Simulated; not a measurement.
# Simulated STM of Ir(100)-(3x1)-Tl surface alloy

Wanted: filled- and empty-state images of Ir(100)-(3x1)-Tl surface alloy.

Main program and level: unnamed code; plane-wave DFT, PBE-D3(BJ), built-in PAW, in the first sound run; inputs show where later runs differ.

## Step 1: Set-up

The cell holds 12 atoms: 11 Ir and 1 Tl. Its edges and angles: a = 8.146 Å, b = 2.715 Å, c = 23.124 Å, α = 90.0°, β = 90.0°, γ = 90.0°. Vacuum lies along c.

Structure file:

```cif
data_structure
_symmetry_space_group_name_H-M 'P 1'
_symmetry_Int_Tables_number 1
_cell_length_a 8.1459
_cell_length_b 2.7153
_cell_length_c 23.1240
_cell_angle_alpha 90.000
_cell_angle_beta 90.000
_cell_angle_gamma 90.000
_cell_volume 511.47
loop_
_atom_site_label
_atom_site_type_symbol
_atom_site_fract_x
_atom_site_fract_y
_atom_site_fract_z
_atom_site_occupancy
Ir1 Ir 0.16667 0.50000 0.36758 1
Ir2 Ir 0.50000 0.50000 0.36758 1
Ir3 Ir 0.83333 0.50000 0.36758 1
Ir4 Ir 0.00000 0.00000 0.45061 1
Ir5 Ir 0.33333 0.00000 0.45061 1
Ir6 Ir 0.66667 0.00000 0.45061 1
Ir7 Ir 0.16667 0.50000 0.53364 1
Ir8 Ir 0.50000 0.50000 0.53364 1
Ir9 Ir 0.83333 0.50000 0.53364 1
Ir10 Ir 0.00000 0.00000 0.61668 1
Ir11 Ir 0.33333 0.00000 0.61668 1
Tl12 Tl 0.66667 0.00000 0.63242 1
```

## Step 2: Relaxing the slab

The structure is relaxed first, because levels and dipoles at a surface follow the positions of the outer atoms.

input.yaml

```yaml
crystal:
  lattice:
    - [8.1458701193, 0.0, 0.0]
    - [0.0, 2.7152900398, 0.0]
    - [0.0, 0.0, 23.124]
  atoms:
    - { symbol: Ir, position: [0.16666667, 0.5, 0.3675834631] }
    - { symbol: Ir, position: [0.5, 0.5, 0.3675834631] }
    - { symbol: Ir, position: [0.83333333, 0.5, 0.3675834631] }
    - { symbol: Ir, position: [0.0, 0.0, 0.4506140806] }
    - { symbol: Ir, position: [0.33333333, 0.0, 0.4506140806] }
    - { symbol: Ir, position: [0.66666667, 0.0, 0.4506140806] }
    - { symbol: Ir, position: [0.16666667, 0.5, 0.5336446981] }
    - { symbol: Ir, position: [0.5, 0.5, 0.5336446981] }
    - { symbol: Ir, position: [0.83333333, 0.5, 0.5336446981] }
    - { symbol: Ir, position: [0.0, 0.0, 0.6166753157] }
    - { symbol: Ir, position: [0.33333333, 0.0, 0.6166753157] }
    - { symbol: Tl, position: [0.66666667, 0.0, 0.6324165369] }
kpoints:
  mp_grid: { grid: [4, 10, 1] }
hamiltonian:
  xc: pbe
  dispersion: d3bj
scf:
  occupations: { method: fermi_dirac, width: 0.1 }
  convergence: { dr2_threshold: 1.0e-08 }
efield:
  axis: 3
  dipole_correction: true
  ramp_position: 0.97
  ramp_width: 0.06
relax:
  f_tol: 0.015
  max_steps: 90
  constraints: [{ sites: [0, 1, 2, 3, 4, 5] }]
output:
  write_potential: true
  write_density: true
  volumetric_format: npy
```

Launch:

```bash
$ dft run input.yaml --threads 4 --pin off --max-ram 6144MiB --backend cpu --events-out ev --progress --plain --runs-dir out
```

Numbers of over 12 decimals in the logs are rounded to 6 here.

Output:

```text
Engine: dft, aarch64-unknown-linux-gnu
Pseudopotentials: kind: paw
Pseudopotential: Ir, paw, valence charge 17, recommended cutoff 420 eV (normal), Ir.paw
Pseudopotential: Tl, paw, valence charge 13, recommended cutoff 420 eV (normal), Tl.paw
Functional definition: PBE
  parameter kappa = 0.804
  parameter beta = 0.066725
  exchange = pbe_x(kappa = kappa, mu = beta*pi^2/3)
  correlation = pbe_c(beta = beta)
Crystal: 12 atoms, lattice volume = 511.466 Å³
Basis set: ecut = 420 eV, 10099 PW (Γ), exchange–correlation on 120×40×320 points (8 copies of the dense FFT grid, shifted against one another)
Bands: 120, of which v1, the nominal top of the filled ones, is band 100 counted from 1 (99 counted from 0)
Symmetry: 4 space group operations
Space group: Pmm2 (ITA 25), of the structure as read, at distance tolerance 8.0e-5 Å
k-points: 18 of 40
Non-local potential: Ir, projectors of the file, l = 0: 3, l = 1: 2, l = 2: 2, l = 3: 1
Non-local potential: Tl, projectors of the file, l = 0: 2, l = 1: 2, l = 2: 2, l = 3: 1
PAW form: soft (Blöchl's): semilocal exchange-correlation on the pseudo side does not see the compensation charge
PAW one-centre angular grid: Ir, 590 points (default); XC on 64 Gauss nodes
PAW one-centre angular grid: Tl, 590 points (default); XC on 64 Gauss nodes
Initial density: superposition of atomic densities (neutral atoms: chi_scale 0, normalization atom), corrected by the library's trained network
Initial wavefunctions: pseudopotential atomic-orbital guess
Functional: x = pbe(κ = 0.804, μ = 0.219515), c = pbe(β = 0.066725)
SCF iter   1: F=—  HF=-142731.183943 eV  |F-HF|=—  |Δ(HF+E_count)|=         —  Δρ=8.11e-3  dr2=2.54e0  ethr=1.77e-3  p=0.098 e·Å  D=3.48e-2 V/Å  ΔV_dip=-0.80 eV  dr2_dipole=2.97e-1  V_vac-E_F(+/−)=4.45/5.25 eV  ⟨swp⟩=8.6  Hψ=9471  notcnv=0  defer=17
efield: sawtooth ramp at fractional position 0.9700 (set: `efield.ramp_position`, or a place that a band, a saddle search or an elastic batch's reference lends), width 0.0600; the density the first Hamiltonian is built on has a dipole p = 0.098 e·Å; the dipole correction subtracts the counter field D = 3.48e-2 V/Å, which shifts the + side's vacuum level by -0.80 eV against the − side's; the planar-averaged density in the ramp window peaks in size at 5.2e-6 e/Å³
preconditioner: auto → LDOS  [metal: Δε(μ)=0.014 eV  Ē_g=6.683 eV  σ=0.100 eV  W_gap=0.04  n_scr=88 (ndim 8)  ℏωp=17.4 eV  f_vac=0.587  D(μ)=13.72/eV (n_scr^D=68)  β→1.0]
SCF iter   2: F=—  HF=-142731.102244 eV  |F-HF|=—  |Δ(HF+E_count)|=   8.17e-2  Δρ=3.14e-3  dr2=7.91e-2  ethr=1.27e-3  p=0.057 e·Å  D=2.03e-2 V/Å  ΔV_dip=-0.47 eV  dr2_dipole=2.16e-3  V_vac-E_F(+/−)=5.01/5.48 eV  ⟨swp⟩=2.3  Hψ=2688  notcnv=0  defer=41
SCF iter   3: F=—  HF=-142731.097208 eV  |F-HF|=—  |Δ(HF+E_count)|=   5.04e-3  Δρ=1.41e-3  dr2=3.54e-2  ethr=3.96e-5  p=0.067 e·Å  D=2.37e-2 V/Å  ΔV_dip=-0.55 eV  dr2_dipole=1.80e-3  V_vac-E_F(+/−)=4.91/5.46 eV  ⟨swp⟩=3.1  Hψ=4404  notcnv=0  defer=41
SCF iter   4: F=—  HF=-142731.091731 eV  |F-HF|=—  |Δ(HF+E_count)|=   5.48e-3  Δρ=3.67e-4  dr2=2.50e-3  ethr=1.77e-5  p=0.067 e·Å  D=2.37e-2 V/Å  ΔV_dip=-0.55 eV  dr2_dipole=2.25e-4  V_vac-E_F(+/−)=4.95/5.50 eV  ⟨swp⟩=2.1  Hψ=3103  notcnv=0  defer=41
SCF iter   5: F=—  HF=-142731.091554 eV  |F-HF|=—  |Δ(HF+E_count)|=   1.77e-4  Δρ=1.09e-4  dr2=1.92e-4  ethr=1.25e-6  p=0.067 e·Å  D=2.36e-2 V/Å  ΔV_dip=-0.55 eV  dr2_dipole=7.50e-7  V_vac-E_F(+/−)=4.97/5.51 eV  ⟨swp⟩=2.1  Hψ=3211  notcnv=0  defer=41
SCF iter   6: F=—  HF=-142731.091556 eV  |F-HF|=—  |Δ(HF+E_count)|=   1.75e-6  Δρ=4.63e-5  dr2=2.77e-5  ethr=9.60e-8  p=0.067 e·Å  D=2.38e-2 V/Å  ΔV_dip=-0.55 eV  dr2_dipole=5.11e-10  V_vac-E_F(+/−)=4.97/5.52 eV  ⟨swp⟩=2.6  Hψ=3636  notcnv=0  defer=41
SCF iter   7: F=—  HF=-142731.091556 eV  |F-HF|=—  |Δ(HF+E_count)|=   6.55e-7  Δρ=1.80e-5  dr2=2.91e-6  ethr=1.38e-8  p=0.067 e·Å  D=2.39e-2 V/Å  ΔV_dip=-0.55 eV  dr2_dipole=3.17e-8  V_vac-E_F(+/−)=4.97/5.52 eV  ⟨swp⟩=2.7  Hψ=3564  notcnv=0  defer=41
SCF iter   8: F=—  HF=-142731.091119 eV  |F-HF|=—  |Δ(HF+E_count)|=   4.38e-4  Δρ=5.36e-6  dr2=2.09e-7  ethr=1.46e-9  p=0.068 e·Å  D=2.39e-2 V/Å  ΔV_dip=-0.55 eV  dr2_dipole=8.16e-9  V_vac-E_F(+/−)=4.97/5.53 eV  ⟨swp⟩=2.2  Hψ=3158  notcnv=0  defer=40
SCF iter   9: F=—  HF=-142731.091119 eV  |F-HF|=—  |Δ(HF+E_count)|=   5.83e-7  Δρ=1.90e-6  dr2=3.37e-8  ethr=1.05e-10  p=0.068 e·Å  D=2.39e-2 V/Å  ΔV_dip=-0.55 eV  dr2_dipole=2.26e-10  V_vac-E_F(+/−)=4.97/5.53 eV  ⟨swp⟩=3.4  Hψ=4385  notcnv=0  defer=40
SCF iter  10: F=-142731.091119 eV  HF=-142731.091119 eV  |F-HF|=3.32e-8  |Δ(HF+E_count)|=   1.03e-7  Δρ=7.38e-7  dr2=4.09e-9  ethr=5.00e-12  p=0.068 e·Å  D=2.39e-2 V/Å  ΔV_dip=-0.55 eV  dr2_dipole=5.77e-11  V_vac-E_F(+/−)=4.97/5.53 eV  ⟨swp⟩=10.3  Hψ=15469  notcnv=0
SCF 1 converged in 10 iterations: F = -142731.091119 eV  dr2 = 4.09e-9
  greatest PAW one-centre occupation: 1.000 electrons in one spin orbital (limit 2), on the Ir atom at site 5 (counted from 0), in its partial waves of l = 0
relax step   1: F+E_penalty+E_count = -142731.09111929 eV  Δ(F+E_penalty+E_count) = +0.000e0 eV  max|allowed force component| = 1.191e0 eV/Å  Δτ_max = 0.0000 Å  (10 SCF iters, accepted)
Initial density: handed on by an earlier stage of this run
Initial wavefunctions: those handed on with the density
iter 1 solved again at ethr=7.73e-4 eV; its pass at ethr=3.10e-3 eV (dr2=1.55e0 eV) is discarded
SCF iter   1: F=—  HF=-142731.336778 eV  |F-HF|=—  |Δ(HF+E_count)|=         —  Δρ=6.25e-3  dr2=1.39e0  ethr=7.73e-4  p=0.068 e·Å  D=2.39e-2 V/Å  ΔV_dip=-0.55 eV  dr2_dipole=4.95e-1  V_vac-E_F(+/−)=4.94/5.49 eV  ⟨swp⟩=1.4  Hψ=7911  notcnv=0  defer=29
efield: sawtooth ramp at fractional position 0.9700 (set: `efield.ramp_position`, or a place that a band, a saddle search or an elastic batch's reference lends), width 0.0600; the density the first Hamiltonian is built on has a dipole p = 0.068 e·Å; the dipole correction subtracts the counter field D = 2.39e-2 V/Å, which shifts the + side's vacuum level by -0.55 eV against the − side's; the planar-averaged density in the ramp window peaks in size at 2.2e-6 e/Å³
preconditioner: auto → LDOS  [metal: Δε(μ)=0.029 eV  Ē_g=6.735 eV  σ=0.100 eV  W_gap=0.07  n_scr=88 (ndim 8)  ℏωp=17.4 eV  f_vac=0.586  D(μ)=13.78/eV (n_scr^D=68)  β→1.0]
SCF iter   2: F=—  HF=-142731.321223 eV  |F-HF|=—  |Δ(HF+E_count)|=   1.56e-2  Δρ=2.90e-3  dr2=1.01e-1  ethr=6.93e-4  p=0.092 e·Å  D=3.26e-2 V/Å  ΔV_dip=-0.75 eV  dr2_dipole=3.62e-4  V_vac-E_F(+/−)=4.78/5.53 eV  ⟨swp⟩=2.3  Hψ=3328  notcnv=0  defer=29
[...]
SCF iter   8: F=-142731.357698 eV  HF=-142731.357698 eV  |F-HF|=2.49e-8  |Δ(HF+E_count)|=   2.10e-7  Δρ=1.01e-6  dr2=7.69e-9  ethr=5.00e-12  p=0.101 e·Å  D=3.57e-2 V/Å  ΔV_dip=-0.82 eV  dr2_dipole=2.36e-11  V_vac-E_F(+/−)=4.70/5.52 eV  ⟨swp⟩=10.9  Hψ=16615  notcnv=0
SCF 3 converged in 8 iterations: F = -142731.357698 eV  dr2 = 7.69e-9
relax step   3: F+E_penalty+E_count = -142731.35769791 eV  Δ(F+E_penalty+E_count) = -6.195e-2 eV  max|allowed force component| = 1.595e-1 eV/Å  Δτ_max = 0.1525 Å  (8 SCF iters, accepted)
[...]
relax step   4: F+E_penalty+E_count = -142731.36443666 eV  Δ(F+E_penalty+E_count) = -6.739e-3 eV  max|allowed force component| = 7.942e-2 eV/Å  Δτ_max = 0.0266 Å  (8 SCF iters, accepted)
[...]
relax step   5: F+E_penalty+E_count = -142731.36498742 eV  Δ(F+E_penalty+E_count) = -5.508e-4 eV  max|allowed force component| = 1.605e-2 eV/Å  Δτ_max = 0.0114 Å  (6 SCF iters, accepted)
SCF iter   1: F=—  HF=-142731.365550 eV  |F-HF|=—  |Δ(HF+E_count)|=         —  Δρ=1.47e-4  dr2=9.53e-5  ethr=2.84e-7  p=0.104 e·Å  D=3.68e-2 V/Å  ΔV_dip=-0.85 eV  dr2_dipole=1.33e-6  V_vac-E_F(+/−)=4.67/5.52 eV  ⟨swp⟩=3.0  Hψ=4241  notcnv=0  defer=34
efield: sawtooth ramp at fractional position 0.9700 (set: `efield.ramp_position`, or a place that a band, a saddle search or an elastic batch's reference lends), width 0.0600; the density the first Hamiltonian is built on has a dipole p = 0.104 e·Å; the dipole correction subtracts the counter field D = 3.68e-2 V/Å, which shifts the + side's vacuum level by -0.85 eV against the − side's; the planar-averaged density in the ramp window peaks in size at 3.0e-6 e/Å³
preconditioner: auto → LDOS  [metal: Δε(μ)=0.008 eV  Ē_g=6.669 eV  σ=0.100 eV  W_gap=0.02  n_scr=88 (ndim 8)  ℏωp=17.4 eV  f_vac=0.583  D(μ)=14.22/eV (n_scr^D=68)  β→1.0]
SCF iter   2: F=—  HF=-142731.365519 eV  |F-HF|=—  |Δ(HF+E_count)|=   3.07e-5  Δρ=6.17e-5  dr2=4.40e-5  ethr=4.76e-8  p=0.104 e·Å  D=3.69e-2 V/Å  ΔV_dip=-0.85 eV  dr2_dipole=3.17e-6  V_vac-E_F(+/−)=4.67/5.52 eV  ⟨swp⟩=2.5  Hψ=3926  notcnv=0  defer=34
SCF iter   3: F=—  HF=-142731.365505 eV  |F-HF|=—  |Δ(HF+E_count)|=   1.41e-5  Δρ=2.23e-5  dr2=5.75e-6  ethr=2.20e-8  p=0.104 e·Å  D=3.69e-2 V/Å  ΔV_dip=-0.85 eV  dr2_dipole=1.09e-7  V_vac-E_F(+/−)=4.67/5.52 eV  ⟨swp⟩=2.3  Hψ=3471  notcnv=0  defer=34
SCF iter   4: F=—  HF=-142731.365058 eV  |F-HF|=—  |Δ(HF+E_count)|=   4.47e-4  Δρ=5.21e-6  dr2=3.03e-7  ethr=2.88e-9  p=0.104 e·Å  D=3.69e-2 V/Å  ΔV_dip=-0.85 eV  dr2_dipole=4.97e-8  V_vac-E_F(+/−)=4.67/5.52 eV  ⟨swp⟩=2.9  Hψ=4183  notcnv=0  defer=34
SCF iter   5: F=—  HF=-142731.365058 eV  |F-HF|=—  |Δ(HF+E_count)|=   2.20e-7  Δρ=2.00e-6  dr2=5.27e-8  ethr=1.52e-10  p=0.104 e·Å  D=3.69e-2 V/Å  ΔV_dip=-0.85 eV  dr2_dipole=6.74e-9  V_vac-E_F(+/−)=4.67/5.52 eV  ⟨swp⟩=2.1  Hψ=3432  notcnv=0  defer=34
SCF iter   6: F=-142731.365058 eV  HF=-142731.365058 eV  |F-HF|=1.82e-8  |Δ(HF+E_count)|=   5.77e-8  Δρ=5.66e-7  dr2=2.74e-9  ethr=5.00e-12  p=0.104 e·Å  D=3.69e-2 V/Å  ΔV_dip=-0.85 eV  dr2_dipole=2.85e-10  V_vac-E_F(+/−)=4.67/5.52 eV  ⟨swp⟩=10.3  Hψ=15670  notcnv=0
SCF 6 converged in 6 iterations: F = -142731.365058 eV  dr2 = 2.74e-9
relax step   6: F+E_penalty+E_count = -142731.36505797 eV  Δ(F+E_penalty+E_count) = -7.055e-5 eV  max|allowed force component| = 4.325e-3 eV/Å  Δτ_max = 0.0025 Å  (6 SCF iters, accepted)
NSCF: frozen V_eff on 18 k-points
the band table was solved once a step of the walk had ended and its energy, with any forces and stress, was formed, with the checks that follow a solve (10611 applications of the Hamiltonian). They found nothing against the state; the energy, forces and stress were not computed again (output.eigenvalues in the input reference)
WARN: The input density's exchange-correlation potential varies sharply where the density is thin. Do not read a vacuum level from v_tot or v_xc, or from such a field of the output density. On a cell that repeats whose density bears no net charge and no dipole along the vacuum's axis use v_es (v_loc + v_h of the components); under efield.dipole_correction with no amplitude use v_es + v_field, which holds any external [...]
SCF converged after 6 iterations
Free energy (F): -142731.365058 eV
Harris-Foulkes:  -142731.365058 eV  (|F-HF|=1.82e-8)
Internal energy: -142730.894001 eV  (E = F + TS)
E sigma→0 (E₀):  -142731.129530 eV
Entropy (-TS):   -0.471057 eV (-39.255 meV/atom)
Fermi energy:    5.069428 eV
Dipole field:    D = 0.036885 V/Å  (p = 0.104257 e·Å, saw-weighted, corrected)
Work function:   Φ+ = 4.6717 eV   Φ− = 5.5246 eV
Levels:          The Fermi level and band energies are counted from a zero that moves with the ramp; work functions are not
--- Per-component energies (eV) ---
  E_band       = -4749.148379
  E_kinetic    = 7175.475268
  E_local      = -295137.999100  (includes V_loc(G=0)·N_el)
  E_nonlocal   = 1122.215253
  E_hartree    = 144172.870063
  E_xc         = -3167.587788
  E_vxc        = -3428.449070  (∫ρ·V_xc dr)
  E_paw        = -111624.330511  (= ΣΔE_a)
  E_vpaw       = -2827.648468  (= ΣTr[D̂ρ^β])
  E_aug_tail   = 0.000655  (compensation charges beyond the density's cutoff)
  E_efield     = 0.001923  (sawtooth field / dipole correction)
  E_vefield    = 1.520634  (∫n·V_field dr)
  E_ewald      = 114734.443307
  E_disp       = -5.983072  (pairwise vdW)
  E_smearing   = -0.471057  (= −TS)
  E_closure    = -0.000000  (closes the sum)
  Σ components = -142731.365058   (vs F -142731.365058, Δ=0.00e0)
--- Forces (eV/Å), atoms counted from 1 ---
  atom   1  Ir     0.00000000     0.00000000     1.00804132
  atom   2  Ir    -0.01151127     0.00000000     0.68015188
  atom   3  Ir     0.01151127     0.00000000     0.68015188
  atom   4  Ir    -0.04385159    -0.00000000    -0.89063412
  atom   5  Ir     0.04385159    -0.00000000    -0.89063412
  atom   6  Ir     0.00000000    -0.00000000    -0.59151826
  atom   7  Ir     0.00000000     0.00000000     0.00432491
  atom   8  Ir    -0.00376490    -0.00000000     0.00353313
  atom   9  Ir     0.00376490     0.00000000     0.00353313
  atom  10  Ir     0.00094378    -0.00000000    -0.00303863
  atom  11  Ir    -0.00094378     0.00000000    -0.00303863
  atom  12  Tl     0.00000000    -0.00000000    -0.00085144
  max |Σ_I F_I| component: 2.11e-5 eV/Å
--- Band table (eV; the first three rows and the last of 18) ---
  k-point 0: bands = [... 96 lower, 4.3666, 4.6236, 4.7405, 4.8422, 4.9791, 5.1006, 5.2614, 5.3505, ... 16 higher]
  k-point 1: bands = [... 96 lower, 4.4220, 4.4251, 4.6171, 4.7244, 4.8591, 5.0638, 5.1201, 5.1930, ... 16 higher]
  k-point 2: bands = [... 96 lower, 4.1519, 4.2097, 4.3745, 4.6511, 4.8311, 4.8638, 5.0618, 5.1917, ... 16 higher]
  k-point 17: bands = [... 96 lower, 5.5168, 5.6068, 5.8066, 5.8223, 5.9019, 6.0739, 6.6274, 6.6933, ... 16 higher]
--- Relaxed structure (6 steps of the walk, 6 accepted, 0 SCFs on fresh bases) ---
  F+E_penalty+E_count = -142731.36505797 eV   max|allowed force component| = 4.325e-3 eV/Å
  atoms:
    - { symbol: Ir, position: [0.166667, 0.500000, 0.3675834631] }
    - { symbol: Ir, position: [0.500000, 0.500000, 0.3675834631] }
    - { symbol: Ir, position: [0.833333, 0.500000, 0.3675834631] }
    - { symbol: Ir, position: [1.6666666704153361e-9, 0.0, 0.4506140806] }
    - { symbol: Ir, position: [0.333333, 0.0, 0.4506140806] }
    - { symbol: Ir, position: [0.666667, 0.0, 0.4506140806] }
    - { symbol: Ir, position: [0.166667, 0.500000, 0.533354] }
    - { symbol: Ir, position: [0.503831, 0.500000, 0.533936] }
    - { symbol: Ir, position: [0.829502, 0.500000, 0.533936] }
    - { symbol: Ir, position: [0.00161661, -1.7612382915294442e-18, 0.612950] }
    - { symbol: Ir, position: [0.331717, -1.7612382915294423e-18, 0.612950] }
    - { symbol: Tl, position: [0.666667, 7.674621758606458e-18, 0.648651] }
```

The job ended after 2.5 min (4 threads of Arm Neoverse V2, shared host; peak memory 1.8 GiB).

The steps of the relaxation:

| step | energy less that of the first step (eV) | largest force component (eV/Å) |
| --- | --- | --- |
| 1 | 0.0000 | 1.1914 |
| 2 | -0.2046 | 0.7173 |
| 3 | -0.2666 | 0.1595 |
| 4 | -0.2733 | 0.0794 |
| 5 | -0.2739 | 0.0161 |
| 6 | -0.2739 | 0.0043 |

Forces are held to the 4 operations that the run works with; a distortion that breaks them can't arise in this run.

The atoms that moved most (Å):

| atom | dx | dy | dz | length |
| --- | --- | --- | --- | --- |
| Tl12 | 0.000 | 0.000 | 0.375 | 0.375 |
| Ir10 | 0.013 | 0.000 | -0.086 | 0.087 |
| Ir11 | -0.013 | 0.000 | -0.086 | 0.087 |
| Ir8 | 0.031 | 0.000 | 0.007 | 0.032 |
| Ir9 | -0.031 | 0.000 | 0.007 | 0.032 |
| Ir7 | 0.000 | 0.000 | -0.007 | 0.007 |

This step gave:

* energy at zero smearing: -142731.1295 eV
* work function, upper face: 4.672 eV
* work function, lower face: 5.525 eV
* dipole along the normal: 0.1043 e·Å
* step between the vacuum levels: -0.8529 eV

The relaxation took 6 steps and lowered the energy by 0.27 eV; the largest force on the free atoms ends at 0.0043 eV/Å.

The work function of the upper face is 4.67 eV.

[end of part 1 of 3]

[Logs are printed without paths, hosts, clocks, repeated set-up lines and the standing remarks that a program may print on its own settings, such as how far it seeks lower states.]

[Hosts, paths, dates, database ids (printed as entryN), source tags and the programs' standing remarks are cut or masked in the printed files.]
